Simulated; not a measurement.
# OH on Al(100), bridge start, 2x2 cell: photoemission fingerprints, part 3 of 5

Wanted: core-level shifts and unfolded surface bands for OH on Al(100), bridge start, 2x2 cell.

DFT, PBE, plane-wave PAW, default files, scalar-relativistic.

So far, work function, upper face (eV): step 2 (the clean face) 4.27; step 3 (relaxation) 3.01.

### Step 4. Bands by layer

This is the main run. States are solved along the surface zone's path and weighed by where they lie along the normal, since photoemission sees the top layers. The cell holds 4 small cells, so the bands are unfolded.

Input file input.yaml:

```yaml
crystal:
  lattice:
    - [5.713422792, 0.0, 0.0]
    - [0.0, 5.713422792, 0.0]
    - [0.0, 0.0, 25.33]
  atoms:
    - { symbol: H, position: [0.2525720336, 0.0, 0.7048351486] }
    - { symbol: O, position: [0.2522039594, 0.0, 0.666505563] }
    - { symbol: Al, position: [-0.0116846681, 0.0, 0.6206176062] }
    - { symbol: Al, position: [0.5154542462, 0.0, 0.6205142527] }
    - { symbol: Al, position: [-0.0044192508, 0.5, 0.6136618222] }
    - { symbol: Al, position: [0.505300107, 0.5, 0.6135869504] }
    - { symbol: Al, position: [0.2503260597, 0.2432775294, 0.5369163296] }
    - { symbol: Al, position: [0.7503482423, 0.2491695865, 0.5339427292] }
    - { symbol: Al, position: [0.2503260597, 0.7567224706, 0.5369163296] }
    - { symbol: Al, position: [0.7503482423, 0.7508304135, 0.5339427292] }
    - { symbol: Al, position: [0.0, 0.0, 0.455586261] }
    - { symbol: Al, position: [0.5, 0.0, 0.455586261] }
    - { symbol: Al, position: [0.0, 0.5, 0.455586261] }
    - { symbol: Al, position: [0.5, 0.5, 0.455586261] }
    - { symbol: Al, position: [0.25, 0.25, 0.375838926] }
    - { symbol: Al, position: [0.75, 0.25, 0.375838926] }
    - { symbol: Al, position: [0.25, 0.75, 0.375838926] }
    - { symbol: Al, position: [0.75, 0.75, 0.375838926] }
    - { symbol: Al, position: [0.0, 0.0, 0.296091591] }
    - { symbol: Al, position: [0.5, 0.0, 0.296091591] }
    - { symbol: Al, position: [0.0, 0.5, 0.296091591] }
    - { symbol: Al, position: [0.5, 0.5, 0.296091591] }
kpoints:
  mp_grid: { grid: [8, 8, 1] }
scf:
  occupations: { method: fermi_dirac, width: 0.05 }
  n_extra_bands: 24
hamiltonian:
  xc: pbe
  pseudopotentials: { kind: paw }
output:
  forces: true
  write_potential: true
  volumetric_format: []
  efg: { contact_densities: true }
  dos:
    projected:
      site_lists:
        adsorbate: [0, 1]
        layer_1: [2, 3, 4, 5]
        layer_2: [6, 7, 8, 9]
        layer_3: [10, 11, 12, 13]
        other_layers: [14, 15, 16, 17, 18, 19, 20, 21]
    de: 0.05
    e_range: [-30, 12]
    method: { smearing: { sigma: 0.15, scheme: gaussian } }
  eigenstates:
    kpoints:
      - [0.0, 0.0, 0.0]
      - [-0.07142857, -0.07142857, 0.0]
      - [-0.14285714, -0.14285714, 0.0]
      - [-0.21428571, -0.21428571, 0.0]
      - [-0.28571429, -0.28571429, 0.0]
      - [-0.35714286, -0.35714286, 0.0]
      # [... 24 more points ...]
      - [0.0, -0.2, 0.0]
      - [0.0, -0.1, 0.0]
    e_range: [-8.0, 4.0]
    unfold:
      supercell_matrix: [[2, 0, 0], [0, 2, 0], [0, 0, 1]]
      layers:
        axis: 3
        edges: [0.138176, 0.424792, 0.424892, 0.578613, 0.578713, 0.862749]
efield:
  axis: 3
  dipole_correction: true
```

Started as:

```
$ dft run input.yaml --threads 4 --pin off --max-ram 12288MiB --backend cpu --events-out ev --progress --plain --runs-dir out
```

Numbers of over 12 decimals in the logs are rounded to 6 here.

Output:

```text
[...]
Crystal: 22 atoms, lattice volume = 826.852 Å³
Basis set: ecut = 420 eV, 16241 PW (Γ), exchange–correlation on 80×80×360 points (8 copies of the dense FFT grid, shifted against one another)
Bands: 58, of which v1, the nominal top of the filled ones, is band 34 counted from 1 (33 counted from 0)
Symmetry: 2 space group operations
[...]
k-points: 25 of 64 (time reversal used)
[...]
SCF iter   1: F=—  HF=-11330.535161 eV  |F-HF|=—  |Δ(HF+E_count)|=         —  Δρ=1.55e-3  dr2=4.40e-1  ethr=1.77e-3  p=0.118 e·Å  D=2.57e-2 V/Å  ΔV_dip=-0.65 eV  dr2_dipole=2.89e-1  V_vac-E_F(+/−)=3.46/4.12 eV  ⟨swp⟩=10.0  Hψ=8808  notcnv=0  defer=126
[...]
SCF iter   7: F=-11330.519891 eV  HF=-11330.519891 eV  |F-HF|=6.49e-9  |Δ(HF+E_count)|=   4.52e-7  Δρ=1.09e-6  dr2=2.44e-8  ethr=1.49e-10  p=0.236 e·Å  D=5.16e-2 V/Å  ΔV_dip=-1.31 eV  dr2_dipole=4.22e-9  V_vac-E_F(+/−)=3.00/4.31 eV  ⟨swp⟩=45.1  Hψ=16485  notcnv=0
SCF 1 converged in 7 iterations: F = -11330.519891 eV  dr2 = 2.44e-8
[...]
efield: sawtooth ramp at fractional position 0.9505 (kept from the solve that this one continues, or follows in the run), width 0.1000; the density the first Hamiltonian is built on has a dipole p = 0.236 e·Å; the dipole correction subtracts the counter field D = 5.16e-2 V/Å, which shifts the + side's vacuum level by -1.31 eV against the − side's; the planar-averaged density in the ramp window peaks in size at 2.7e-6 e/Å³
WARN: The output density's exchange-correlation potential varies sharply where the density is thin. Do not read a vacuum level from v_tot or v_xc, or from such a field of the output density. On a cell that repeats whose density bears no net charge and no dipole along the vacuum's axis use v_es (v_loc + v_h of the components); under efield.dipole_correction with no amplitude use v_es + v_field, which holds any externa [...]
SCF converged after 7 iterations
Free energy (F): -11330.519891 eV
[...]
Internal energy: -11330.444045 eV  (E = F + TS)
E sigma→0 (E₀):  -11330.481968 eV
Entropy (-TS):   -0.075846 eV (-3.448 meV/atom)
Fermi energy:    1.166516 eV
Dipole field:    D = 0.051620 V/Å  (p = 0.235877 e·Å, saw-weighted, corrected)
Work function:   Φ+ = 3.0004 eV   Φ− = 4.3079 eV
[...]
--- Forces (eV/Å), atoms counted from 1 ---
  atom   1  H     -0.00151859     0.00000000     0.00991204
  atom   2  O     -0.00153416     0.00000000    -0.00473724
  atom   3  Al     0.02521025     0.00000000    -0.00517152
  atom   4  Al    -0.02768004     0.00000000    -0.00488587
  atom   5  Al     0.04083382     0.00000000    -0.00040595
  atom   6  Al    -0.04186517     0.00000000    -0.00052097
  atom   7  Al    -0.00039912     0.06479009     0.07375721
  atom   8  Al     0.00016354    -0.00644300     0.08476639
  atom   9  Al    -0.00039912    -0.06479009     0.07375721
  atom  10  Al     0.00016354     0.00644300     0.08476639
  atom  11  Al     0.11204944     0.00000000    -0.04652736
  atom  12  Al    -0.10837377     0.00000000    -0.04392446
  atom  13  Al     0.03773993     0.00000000     0.04636290
  atom  14  Al    -0.03318967     0.00000000     0.04925858
  atom  15  Al    -0.00052043    -0.03545099     0.05624644
  atom  16  Al     0.00035637     0.04220135     0.06979247
  atom  17  Al    -0.00052043     0.03545099     0.05624644
  atom  18  Al     0.00035637    -0.04220135     0.06979247
  atom  19  Al     0.00098165     0.00000000    -0.13960190
  atom  20  Al    -0.00163409     0.00000000    -0.14016462
  atom  21  Al    -0.04472506     0.00000000    -0.14422596
  atom  22  Al     0.04450445     0.00000000    -0.14458103
  max |Σ_I F_I| component: 8.83e-5 eV/Å
--- PAW observables at the nuclei: V_zz in 10²¹ V/m², potentials from the cell's mean, atoms counted from 1 ---
  atom   1  H  V_zz =    +4.326188   η = 0.0624   by run symmetry: allowed
            electrostatic potential = -31.484523 V   contact ρ = 2.990282 e/Å³
  atom   2  O  V_zz =   +13.210950   η = 0.7408   by run symmetry: allowed
            electrostatic potential = -613.729457 V   contact ρ = 2155.774830 e/Å³
  atom   3  Al V_zz =    -1.344903   η = 0.3845   by run symmetry: allowed
            electrostatic potential = -1221.020441 V   contact ρ = 10086.677450 e/Å³
  atom   4  Al V_zz =    -1.368486   η = 0.3789   by run symmetry: allowed
            electrostatic potential = -1221.018437 V   contact ρ = 10086.658389 e/Å³
  atom   5  Al V_zz =    +0.942135   η = 0.7754   by run symmetry: allowed
            electrostatic potential = -1221.743449 V   contact ρ = 10089.774205 e/Å³
  atom   6  Al V_zz =    +0.943891   η = 0.7658   by run symmetry: allowed
            electrostatic potential = -1221.747571 V   contact ρ = 10089.777068 e/Å³
  atom   7  Al V_zz =    +0.370407   η = 0.9806   by run symmetry: allowed
            electrostatic potential = -1221.515270 V   contact ρ = 10086.599987 e/Å³
  atom   8  Al V_zz =    -0.295265   η = 0.3801   by run symmetry: allowed
            electrostatic potential = -1221.558216 V   contact ρ = 10087.179970 e/Å³
  atom   9  Al V_zz =    +0.370407   η = 0.9806   by run symmetry: allowed
            electrostatic potential = -1221.515270 V   contact ρ = 10086.599987 e/Å³
  atom  10  Al V_zz =    -0.295265   η = 0.3801   by run symmetry: allowed
            electrostatic potential = -1221.558216 V   contact ρ = 10087.179970 e/Å³
  atom  11  Al V_zz =    -0.067876   η = 0.8932   by run symmetry: allowed
            electrostatic potential = -1221.634727 V   contact ρ = 10086.951880 e/Å³
  atom  12  Al V_zz =    -0.067421   η = 0.9055   by run symmetry: allowed
            electrostatic potential = -1221.634845 V   contact ρ = 10086.946004 e/Å³
  atom  13  Al V_zz =    -0.186931   η = 0.3981   by run symmetry: allowed
            electrostatic potential = -1221.617347 V   contact ρ = 10087.054546 e/Å³
  atom  14  Al V_zz =    -0.181716   η = 0.4260   by run symmetry: allowed
            electrostatic potential = -1221.616129 V   contact ρ = 10087.054103 e/Å³
  atom  15  Al V_zz =    -0.142990   η = 0.0229   by run symmetry: allowed
            electrostatic potential = -1221.559810 V   contact ρ = 10086.819898 e/Å³
  atom  16  Al V_zz =    -0.206066   η = 0.2533   by run symmetry: allowed
            electrostatic potential = -1221.570259 V   contact ρ = 10086.769164 e/Å³
  atom  17  Al V_zz =    -0.142990   η = 0.0229   by run symmetry: allowed
            electrostatic potential = -1221.559810 V   contact ρ = 10086.819898 e/Å³
  atom  18  Al V_zz =    -0.206066   η = 0.2533   by run symmetry: allowed
            electrostatic potential = -1221.570259 V   contact ρ = 10086.769164 e/Å³
  atom  19  Al V_zz =    +0.978682   η = 0.0270   by run symmetry: allowed
            electrostatic potential = -1221.572950 V   contact ρ = 10089.800899 e/Å³
  atom  20  Al V_zz =    +0.976261   η = 0.0272   by run symmetry: allowed
            electrostatic potential = -1221.573262 V   contact ρ = 10089.800582 e/Å³
  atom  21  Al V_zz =    +1.141156   η = 0.0899   by run symmetry: allowed
            electrostatic potential = -1221.557255 V   contact ρ = 10089.630879 e/Å³
  atom  22  Al V_zz =    +1.147870   η = 0.0894   by run symmetry: allowed
            electrostatic potential = -1221.556680 V   contact ρ = 10089.634273 e/Å³
--- Band table (eV; the first three rows and the last of 25) ---
  k-point 0: bands = [... 30 lower, -0.1249, -0.0606, 0.6646, 0.7736, 0.8783, 1.0961, 1.3592, 1.4536, ... 20 higher]
  k-point 1: bands = [... 30 lower, 0.3454, 0.4185, 0.5466, 0.6060, 0.8539, 1.3125, 1.5085, 1.6882, ... 20 higher]
  k-point 2: bands = [... 30 lower, -0.1100, 0.1750, 1.2248, 1.2886, 1.7084, 1.7101, 1.7665, 1.7691, ... 20 higher]
  k-point 24: bands = [... 30 lower, 1.3339, 1.4516, 1.4737, 1.5464, 1.5628, 1.9986, 2.0802, 2.0953, ... 20 higher]
```

The job ended after 47 s (4 threads of Intel Xeon 6975P-C (Granite Rapids), shared host; peak memory 2.4 GiB; 3 min of CPU time).

Numbers from this step:

- free energy: -11330.5199 eV
- energy at zero smearing: -11330.4820 eV
- smearing term TS: 0.07585 eV
- Fermi energy: 1.167 eV
- share of occupied states in no projected shell: 0.014 of the occupied states in the window
- DOS at the Fermi level: 9.150 states/eV/cell
- work function, upper face: 3.001 eV
- work function, lower face: 4.307 eV

A(k,E), total over k along the path and E. Zero: Fermi level.

Values in eV⁻¹, 12 rows by 16 columns, each cell a mean:
```
2.00 1.84 1.01 1.65 2.23 1.78 1.17 1.60 1.29 0.98 0.67 0.59 0.86 2.12 2.25 1.97
1.37 2.27 1.63 1.61 1.87 0.93 0.77 0.97 1.28 0.92 0.70 1.17 0.98 1.55 2.35 1.34
2.81 1.84 1.74 1.83 1.42 0.93 0.88 1.00 1.26 0.61 0.89 0.92 1.06 0.99 2.10 2.81
2.04 2.14 2.04 1.68 0.42 0.16 0.23 0.18 0.80 1.06 0.92 1.07 0.78 0.49 2.11 2.18
3.05 1.99 1.83 1.21 0.56 0.14 0.10 0.13 0.76 1.14 1.06 0.28 0.51 1.21 0.94 3.13
2.64 1.79 1.26 0.69 0.52 0.76 0.57 0.71 0.66 1.23 0.77 1.40 1.43 0.77 1.41 2.35
1.98 1.29 0.61 0.33 0.66 0.30 0.45 0.31 0.54 1.10 1.02 0.59 0.48 1.37 1.29 2.12
0.72 0.79 0.60 0.49 0.34 0.77 0.70 0.79 0.50 0.64 1.22 1.45 1.63 1.14 1.91 0.72
0.25 0.92 0.60 0.58 0.35 0.21 0.34 0.23 0.22 0.71 1.38 0.78 1.07 1.95 1.30 0.18
0.22 0.82 0.83 0.61 0.73 0.46 0.26 0.39 0.82 0.48 1.16 1.95 1.97 1.60 0.35 0.23
0.12 0.33 0.91 0.70 0.42 0.67 0.84 0.72 0.35 0.69 0.90 1.90 1.33 0.25 0.13 0.11
0.22 0.21 0.82 0.76 0.78 0.36 0.20 0.31 0.74 0.74 1.10 0.55 0.46 0.35 0.27 0.23
```
Columns: k along the path (Å⁻¹) from 0 to 3.75; rows upwards: E (eV) from -7.7 to 3.49.

A(k,E), top over k along the path and E. Zero: Fermi level.

Values in eV⁻¹, 12 rows by 16 columns, each cell a mean:
```
0.44 0.40 0.28 0.54 0.69 0.53 0.35 0.44 0.59 0.38 0.20 0.20 0.26 0.40 0.50 0.44
0.32 0.46 0.42 0.37 0.45 0.43 0.54 0.50 0.45 0.29 0.18 0.32 0.27 0.28 0.46 0.32
0.70 0.40 0.38 0.34 0.27 0.33 0.34 0.35 0.32 0.17 0.26 0.23 0.24 0.23 0.32 0.69
0.41 0.43 0.38 0.30 0.09 0.07 0.09 0.07 0.13 0.28 0.23 0.26 0.20 0.12 0.39 0.42
0.53 0.33 0.29 0.20 0.17 0.06 0.04 0.06 0.18 0.26 0.24 0.08 0.12 0.30 0.22 0.53
0.37 0.32 0.19 0.17 0.15 0.23 0.18 0.22 0.18 0.26 0.19 0.33 0.35 0.19 0.36 0.35
0.22 0.19 0.14 0.08 0.17 0.09 0.13 0.09 0.15 0.19 0.24 0.15 0.11 0.34 0.24 0.23
0.13 0.19 0.17 0.15 0.12 0.21 0.20 0.22 0.14 0.12 0.25 0.33 0.40 0.23 0.27 0.13
0.10 0.17 0.18 0.18 0.12 0.10 0.12 0.09 0.09 0.19 0.24 0.20 0.20 0.32 0.16 0.09
0.18 0.24 0.27 0.24 0.27 0.20 0.16 0.19 0.30 0.21 0.26 0.35 0.32 0.23 0.19 0.19
0.09 0.13 0.20 0.22 0.15 0.21 0.24 0.22 0.14 0.19 0.18 0.17 0.15 0.09 0.08 0.08
0.20 0.18 0.22 0.23 0.27 0.16 0.14 0.15 0.24 0.25 0.35 0.37 0.35 0.30 0.25 0.21
```
Columns: k along the path (Å⁻¹) from 0 to 3.75; rows upwards: E (eV) from -7.7 to 3.49.

A(k,E), middle over k along the path and E. Zero: Fermi level.

Ten even steps from '_' (0.01 eV⁻¹) to '@' (2.16 eV⁻¹), each cell a mean:
```
====----..__..--__--==::::______--____..__..____________..**====::====
::..::::....--..----::::________......__....________........==::==..::
..::::==----__..==::..::__________......::__..__........__..##==--....
----====::....--::====____________--::..______..............----..----
++==--::....==::--........______..::::..__..__..............__**--==++
::--==..--==----..--______......____..____....__..........____--++::::
::------==--==----__________________--..::....__::....______..::##==::
####==::::==::--::____________________..........__________......::==##
--++--==--::--::__..__________________--..::....________..::..__::@@--
%%++==--::--::..____..______________....::....__........::..__..--::%%
==----..==..__..______......__......____::....__::::::::____..--..--==
++++==--....____..______________________--::........______..--..::--++
==--..::__..______....______________....__..__--________::--....--**==
__--::__..__..________..__________..______----__....::--::__..--==::__
____..__..____..__________........________....__----::..__..==----____
____--::__..____..______________________..__----______..------++______
______....__..____..__________________..____..::....--==----++________
______::..__..______..______________..______::--====--::++++__________
________....__..______....______....______..__::::--++**--____________
________::..____..________......________..__....++++::..______________
__________::..____..__________________..____..::______________________
__________......__....______________..____......______________________
```
Columns: k along the path (Å⁻¹) from 0 to 3.75; rows upwards: E (eV) from -7.7 to 3.49.

A(k,E), bottom over k along the path and E. Zero: Fermi level.

Values in eV⁻¹, 12 rows by 16 columns, each cell a mean:
```
0.88 0.82 0.42 0.62 0.78 0.60 0.35 0.53 0.39 0.35 0.29 0.23 0.36 0.94 0.99 0.86
0.61 1.00 0.68 0.66 0.74 0.22 0.12 0.24 0.45 0.37 0.32 0.54 0.45 0.70 1.06 0.58
1.21 0.79 0.77 0.76 0.57 0.35 0.32 0.37 0.52 0.25 0.38 0.44 0.52 0.46 0.91 1.23
0.90 0.93 0.91 0.73 0.15 0.05 0.08 0.06 0.33 0.44 0.43 0.51 0.36 0.22 0.91 0.97
1.25 0.84 0.80 0.52 0.23 0.04 0.03 0.04 0.31 0.49 0.50 0.12 0.23 0.54 0.39 1.25
1.15 0.77 0.51 0.30 0.24 0.33 0.24 0.31 0.29 0.56 0.32 0.64 0.65 0.33 0.55 1.03
0.80 0.50 0.26 0.15 0.30 0.13 0.20 0.14 0.24 0.48 0.44 0.26 0.20 0.54 0.58 0.87
0.26 0.32 0.24 0.20 0.14 0.34 0.31 0.35 0.22 0.25 0.55 0.59 0.65 0.50 0.82 0.25
0.07 0.37 0.22 0.24 0.13 0.07 0.13 0.08 0.08 0.31 0.58 0.31 0.48 0.85 0.49 0.04
0.02 0.27 0.30 0.20 0.28 0.16 0.06 0.12 0.32 0.15 0.43 0.87 0.83 0.60 0.07 0.02
0.01 0.09 0.36 0.26 0.15 0.28 0.37 0.31 0.12 0.26 0.37 0.77 0.51 0.07 0.02 0.01
0.01 0.02 0.28 0.29 0.27 0.11 0.03 0.09 0.26 0.26 0.37 0.07 0.04 0.02 0.01 0.01
```
Columns: k along the path (Å⁻¹) from 0 to 3.75; rows upwards: E (eV) from -7.7 to 3.49.

Peaks of A(k,E) at the labelled points: for each region the eleven nearest the zero at most, each over 6 % of that point's highest, less those above the energy where the solved bands run out; weight and spread sum the levels within three half widths or 0.3 eV, so near peaks share levels. Peaks of the spectral function, the first 40 of 124 rows:

| point | weight on | E (eV) | A (1/eV) | weight near the peak | rms spread of levels (eV) |
| --- | --- | --- | --- | --- | --- |
| M | total | -7.14 | 0.52 | 0.234 | 0 |
| M | total | -5 | 0.313 | 0.149 | 0.156 |
| M | total | -3.64 | 0.369 | 0.138 | 0.11 |
| M | total | -2.6 | 4.434 | 2.015 | 0.059 |
| M | total | -1.76 | 4.102 | 2.164 | 0.172 |
| M | total | -1.28 | 5.08 | 2.386 | 0.061 |
| M | total | -0.4 | 5.168 | 3.649 | 0.164 |
| M | total | 1.42 | 5.139 | 3.162 | 0.146 |
| M | total | 1.96 | 1.558 | 1.003 | 0.247 |
| M | total | 3.04 | 2.687 | 2.237 | 0.236 |
| M | total | 3.5 | 3.067 | 2.542 | 0.2 |
| M | top | -6.3 | 0.103 | 0.034 | 0.048 |
| M | top | -5.68 | 0.249 | 0.134 | 0.149 |
| M | top | -5 | 0.268 | 0.145 | 0.154 |
| M | top | -3.74 | 0.221 | 0.125 | 0.108 |
| M | top | -2.6 | 0.257 | 0.121 | 0.17 |
| M | top | -1.78 | 0.802 | 0.448 | 0.158 |
| M | top | -1.3 | 0.312 | 0.291 | 0.22 |
| M | top | -0.38 | 1.187 | 0.782 | 0.146 |
| M | top | 1.42 | 1.281 | 0.804 | 0.149 |
| M | top | 1.94 | 0.37 | 0.255 | 0.258 |
| M | top | 3.04 | 0.59 | 0.45 | 0.236 |
| M | middle | -2.6 | 2.451 | 1.121 | 0.032 |
| M | middle | -1.76 | 1.426 | 0.725 | 0.177 |
| M | middle | -1.26 | 2.637 | 1.28 | 0.059 |
| M | middle | -0.42 | 1.915 | 1.301 | 0.161 |
| M | middle | 1.42 | 1.58 | 0.994 | 0.148 |
| M | middle | 1.94 | 0.438 | 0.267 | 0.249 |
| M | middle | 3.04 | 0.889 | 0.802 | 0.238 |
| M | middle | 3.48 | 1.174 | 0.944 | 0.195 |
| M | bottom | -2.6 | 1.723 | 0.772 | 0.043 |
| M | bottom | -1.76 | 1.877 | 0.99 | 0.161 |
| M | bottom | -1.28 | 2.142 | 1.004 | 0.061 |
| M | bottom | -0.4 | 2.081 | 1.564 | 0.173 |
| M | bottom | -0.1 | 1.659 | 1.664 | 0.206 |
| M | bottom | 1.42 | 2.275 | 1.362 | 0.142 |
| M | bottom | 1.96 | 0.75 | 0.48 | 0.24 |
| M | bottom | 3.04 | 1.206 | 0.984 | 0.23 |
| M | bottom | 3.48 | 1.341 | 1.079 | 0.197 |
| Γ | total | -5.7 | 0.334 | 0.135 | 0.189 |

The DOS has structure finer than the step of the table below, so its rows give means over 1 eV, whole bins alone (the curve runs from -23.7 to 3.23 eV). Peaks (eV: height): total -1.5: 10.2, -0.7: 9.92, 1.7: 12.5, 2.9: 12.8; Al 3p -1.5: 7.06, -0.7: 6.97, 1.7: 8.08, 2.9: 7.29; Al 3s -3.7: 2.99, -2.9: 2.78, -1.5: 2.83, 1.7: 3.17; O 2p -10.2: 3.00, -7.1: 2.20, -5.2: 1.55; H 1s -21.8: 0.869, -10.2: 0.602, 2.9: 0.375.

DOS against E, zero at the Fermi level; means over each step; values in states/eV/cell:

| E (eV) | total | Al 3p | Al 3s | O 2p | H 1s | O 2s |
| --- | --- | --- | --- | --- | --- | --- |
| -23 | 0 | 0 | 0 | 0 | 0 | 0 |
| -22 | 1.93 | 0.157 | 0.0534 | 0.0206 | 0.251 | 1.44 |
| -21 | 0.0683 | 0.00554 | 0.00189 | 7.3e-4 | 0.00889 | 0.0507 |
| -20 | 0 | 0 | 0 | 0 | 0 | 0 |
| -19 | 0 | 0 | 0 | 0 | 0 | 0 |
| -18 | 0 | 0 | 0 | 0 | 0 | 0 |
| -17 | 0 | 0 | 0 | 0 | 0 | 0 |
| -16 | 0 | 0 | 0 | 0 | 0 | 0 |
| -15 | 0 | 0 | 0 | 0 | 0 | 0 |
| -14 | 0 | 0 | 0 | 0 | 0 | 0 |
| -13 | 0 | 0 | 0 | 0 | 0 | 0 |
| -12 | 0 | 0 | 0 | 0 | 0 | 0 |
| -11 | 0.571 | 0.135 | 0.350 | 0.0715 | 0.0122 | 8.9e-4 |
| -10 | 3.40 | 1.01 | 0.987 | 1.13 | 0.228 | 0.0247 |
| -9 | 3.03 | 1.69 | 1.17 | 0.130 | 0.0275 | 0.00834 |
| -8 | 4.23 | 2.46 | 1.48 | 0.250 | 0.0123 | 0.00940 |
| -7 | 5.65 | 2.85 | 1.62 | 1.15 | 0.00728 | 0.00887 |
| -6 | 6.29 | 3.75 | 1.83 | 0.662 | 0.00619 | 0.0126 |
| -5 | 6.94 | 3.92 | 1.85 | 1.09 | 0.00510 | 0.0131 |
| -4 | 6.74 | 4.16 | 2.21 | 0.267 | 0.00457 | 0.0131 |
| -3 | 7.25 | 4.65 | 2.33 | 0.129 | 0.00433 | 0.0162 |
| -2 | 8.04 | 5.61 | 2.17 | 0.0854 | 0.00519 | 0.0175 |
| -1 | 8.76 | 6.09 | 2.32 | 0.0696 | 0.00667 | 0.0213 |
| 0 | 8.62 | 5.86 | 2.28 | 0.0556 | 0.0112 | 0.0281 |
| 1 | 9.03 | 5.97 | 2.33 | 0.0434 | 0.0243 | 0.0318 |
| 2 | 10.8 | 6.80 | 2.59 | 0.0531 | 0.122 | 0.0601 |

(Part 3 of 5 ends here.)

[Logs are printed without paths, hosts, clocks, repeated set-up lines and the standing remarks that a program may print on its own settings, such as how far it seeks lower states.]

[Hosts, paths, dates, database ids (printed as entryN), source tags and the programs' standing remarks are cut or masked in the printed files.]

[Maps of the electrostatic potential energy from the program leave out the sawtooth potential of an applied field or a dipole correction, so their vacuum need not be flat; work functions include it.]
